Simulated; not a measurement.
# Simulated STM of Rh(111)-(√3×√3)R30°-Ag surface alloy

What would an STM show on Rh(111)-(√3×√3)R30°-Ag surface alloy at several biases?

Calculated with an electronic-structure code; plane-wave DFT, PBE-D3(BJ), built-in PAW, in the first sound run; inputs show where later runs differ.

## Step 1: The starting structure

The cell holds 12 atoms: 11 Rh and 1 Ag. Cell: a = 4.654 Å, b = 4.654 Å, c = 23.930 Å, α = 90.0°, β = 90.0°, γ = 60.0°. Vacuum lies along c.

## Step 2: Relaxation

The structure is relaxed first, because levels and dipoles at a surface follow the positions of the outer atoms.

input.yaml

```yaml
crystal:
  lattice:
    - [4.6540305113, 0.0, 0.0]
    - [2.3270152556, 4.0305086528, 0.0]
    - [0.0, 0.0, 23.9297930688]
  atoms:
    - { symbol: Rh, position: [0.0, 0.0, 0.3552057461] }
    - { symbol: Rh, position: [0.33333333, 0.33333333, 0.3552057461] }
    - { symbol: Rh, position: [0.66666667, 0.66666667, 0.3552057461] }
    - { symbol: Rh, position: [0.0, 0.66666667, 0.446887735] }
    - { symbol: Rh, position: [0.33333333, 0.0, 0.446887735] }
    - { symbol: Rh, position: [0.66666667, 0.33333333, 0.446887735] }
    - { symbol: Rh, position: [0.0, 0.33333333, 0.5385697239] }
    - { symbol: Rh, position: [0.33333333, 0.66666667, 0.5385697239] }
    - { symbol: Rh, position: [0.66666667, 0.0, 0.5385697239] }
    - { symbol: Rh, position: [0.0, 0.0, 0.6302517128] }
    - { symbol: Rh, position: [0.33333333, 0.33333333, 0.6302517128] }
    - { symbol: Ag, position: [0.66666667, 0.66666667, 0.6447942539] }
kpoints:
  mp_grid: { grid: [7, 7, 1] }
hamiltonian:
  xc: pbe
  dispersion: d3bj
scf:
  occupations: { method: fermi_dirac, width: 0.1 }
  convergence: { dr2_threshold: 1.0e-08 }
efield:
  axis: 3
  dipole_correction: true
  ramp_position: 0.97
  ramp_width: 0.06
relax:
  f_tol: 0.015
  max_steps: 90
  constraints: [{ sites: [0, 1, 2, 3, 4, 5] }]
output:
  write_potential: true
  write_density: true
  volumetric_format: npy
```

Launch:

```
$ dft run input.yaml --threads 4 --pin off --max-ram 6144MiB --backend cpu --events-out ev --progress --plain --runs-dir out
```

Planned after this: band densities for the images; A changed input; A changed input: crystal.symmetry = {"detect": false}. Settings of the main run: cutoff 420 eV, 18×18×1 k-mesh, Fermi-Dirac occupations, smearing width 0.05 eV, surface Rh(111)-(√3×√3)R30°-Ag surface alloy, biases (-0.3, -1, -2, 0.3, 1, 2) V, heights (2.5, 4) Å, PAW set soft 2.

Before running: what should come out for the filled states, sample bias -0.3 V, setpoint the mean density at 4 Å; and filled states, sample bias -2 V, setpoint the mean density at 2.5 Å?

The bright spots lie over Rh or, by bias and height, over Ag in the filled states and over Rh or, by bias and height, over Ag in the empty states, with corrugations from 0.012 to 0.25 Å. Between 3 and 5 Å the density falls as exp(−2κz) with κ from 1.04 to 1.27 Å⁻¹, so the current drops by a factor of 8.0 to 13 per ångström. The Tersoff-Hamann model takes an s-wave tip and leaves out forces between tip and sample. Images nearer than 3 Å are at the edge of what it can describe.

| Item | Value |
| --- | --- |
| work function | 4.99 eV |
| filled states, sample bias -0.3 V, setpoint the mean density at 2.5 Å | corrugation 0.087 Å, highest over Rh |
| filled states, sample bias -0.3 V, setpoint the mean density at 4 Å | corrugation 0.012 Å, highest over Rh |
| filled states, sample bias -1 V, setpoint the mean density at 2.5 Å | corrugation 0.13 Å, highest over Ag |
| filled states, sample bias -1 V, setpoint the mean density at 4 Å | corrugation 0.039 Å, highest over Ag |
| filled states, sample bias -2 V, setpoint the mean density at 2.5 Å | corrugation 0.25 Å, highest over Ag |
| filled states, sample bias -2 V, setpoint the mean density at 4 Å | corrugation 0.12 Å, highest over Ag |
| empty states, sample bias +0.3 V, setpoint the mean density at 2.5 Å | corrugation 0.13 Å, highest over Rh |
| empty states, sample bias +0.3 V, setpoint the mean density at 4 Å | corrugation 0.016 Å, highest over Rh |
| empty states, sample bias +1 V, setpoint the mean density at 2.5 Å | corrugation 0.097 Å, highest over Ag |
| empty states, sample bias +1 V, setpoint the mean density at 4 Å | corrugation 0.030 Å, highest over Ag |
| empty states, sample bias +2 V, setpoint the mean density at 2.5 Å | corrugation 0.15 Å, highest over Ag |
| empty states, sample bias +2 V, setpoint the mean density at 4 Å | corrugation 0.053 Å, highest over Ag |

The in-plane cell was held at the value typed in, not relaxed. Spin-orbit coupling is left out, which matters for the bands of elements this heavy.

Measured cost of this study's runs, whether or not they are used above (PBE-D3(BJ), AgRh11, 12 atoms, cutoff 420 eV), all on 4 threads of Intel Xeon Platinum 8259CL at 2.50GHz (Skylake/Cascade Lake), shared host:

| run | k-mesh | wall time |
| --- | --- | --- |
| relaxation of atoms | 7×7×1 | 53 s |
| SCF and DOS | 18×18×1 | 85 s |
| SCF (altered settings) | 4×4×1 | 9.9 s |
| SCF (altered settings) | 18×18×1 | 4.6 min |

[Logs are printed without paths, hosts, clocks, repeated set-up lines and the standing remarks that a program may print on its own settings, such as how far it seeks lower states.]

[Hosts, paths, dates, database ids (printed as entryN), source tags and the programs' standing remarks are cut or masked in the printed files.]
